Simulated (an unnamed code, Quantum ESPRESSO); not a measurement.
## ZrO2 [001], fluorite: uniaxial strain and lateral response

The c axis is held at a set length while the cell relaxes sideways. How do the lateral strain and the stress follow? The strained cell has c along the load; unstrained it is a = 3.5809 Å, b = 3.5809 Å, c = 5.0642 Å, α = 90.00°, β = 90.00°, γ = 90.00°, with 6 atoms. The symmetry of the cell is held, so distortions that would lower it, which this phase may prefer, aren't tested.

Calculated with the unnamed code, PBEsol, PAW files of the set soft_1, cutoff 600 eV, Fermi–Dirac smearing 0.02 eV, k-mesh 8×8×6, no spin polarisation, no spin-orbit coupling.

Relaxed positions at 0 %:

```
atom       x       y       z
  Zr  0.0000  0.0000  0.0000
  Zr  0.5000  0.5000  0.5000
   O  0.5000  0.0000  0.2500
   O  0.5000  0.0000  0.7500
   O  0.0000  0.5000  0.7500
   O  0.0000  0.5000  0.2500
```

```csv
ε_c (%),a (Å),c (Å),ε_a (%),"σ (GPa, tension positive)"
−3,3.5995,4.9123,0.519,−16.19
−2,3.5931,4.9629,0.339,−10.62
−1,3.5869,5.0136,0.166,−5.23
0,3.5809,5.0642,0.000,0.00
2,3.5698,5.1655,−0.310,10.01
3,3.5647,5.2161,−0.454,14.81
```

**Question.** Fit both responses and give the free strain and the stress at +1 %, a row left out above.

Least squares with y = y0 + y1 ε + y2 ε² (ε in %) gives ε_a = 0.000 + (−0.1622) ε + (0.0036) ε² and σ = 0.00 + (5.164) ε + (−0.077) ε² GPa. The linear terms put the ratio of free to applied strain at −0.162 and the Young modulus at 516 GPa.

At +1 % the free strain comes out as −0.159 %. The run itself gives −0.159 %, so the estimate misses by 0.000 %, a rounding's worth.

The stress comes out as 5.09 GPa. The run itself gives 5.08 GPa, so the estimate misses by 0.01 GPa, a rounding's worth.

Along a cube axis ν = C12/(C11 + C12) and Y = (C11 − C12)(C11 + 2C12)/(C11 + C12), so C11 = Y(1 − ν)/[(1 + ν)(1 − 2ν)] = 551 GPa and C12 = 107 GPa.

The negative ε² term means that the crystal stiffens in compression and softens in tension.

The same fit over all rows at other levels or in other programs gives the strain ratio = −0.162 with PBEsol (Quantum ESPRESSO, PseudoDojo) and −0.162 with PBEsol (Quantum ESPRESSO, GBRV).

Measured cost of this study's runs, whether or not they are used above (PBEsol, ZrO2), on shared hosts:

| program | run | atoms | k-mesh | cutoff | hardware | runs | wall time |
| --- | --- | --- | --- | --- | --- | --- | --- |
| unnamed code | cell relaxation | 3 | 9×9×9 | 600 eV | 4 threads of Arm Neoverse V1 | 1 | 2.9 s |
| unnamed code | cell relaxation and bands | 6 | 8×8×6 | 600 eV | 4 threads of Arm Neoverse V1 | 7 | 11 to 18 s each |

[Logs are printed without paths, hosts, clocks, repeated set-up lines and the standing remarks that a program may print on its own settings, such as how far it seeks lower states.]

[This study's Quantum ESPRESSO runs used version 7.5.]
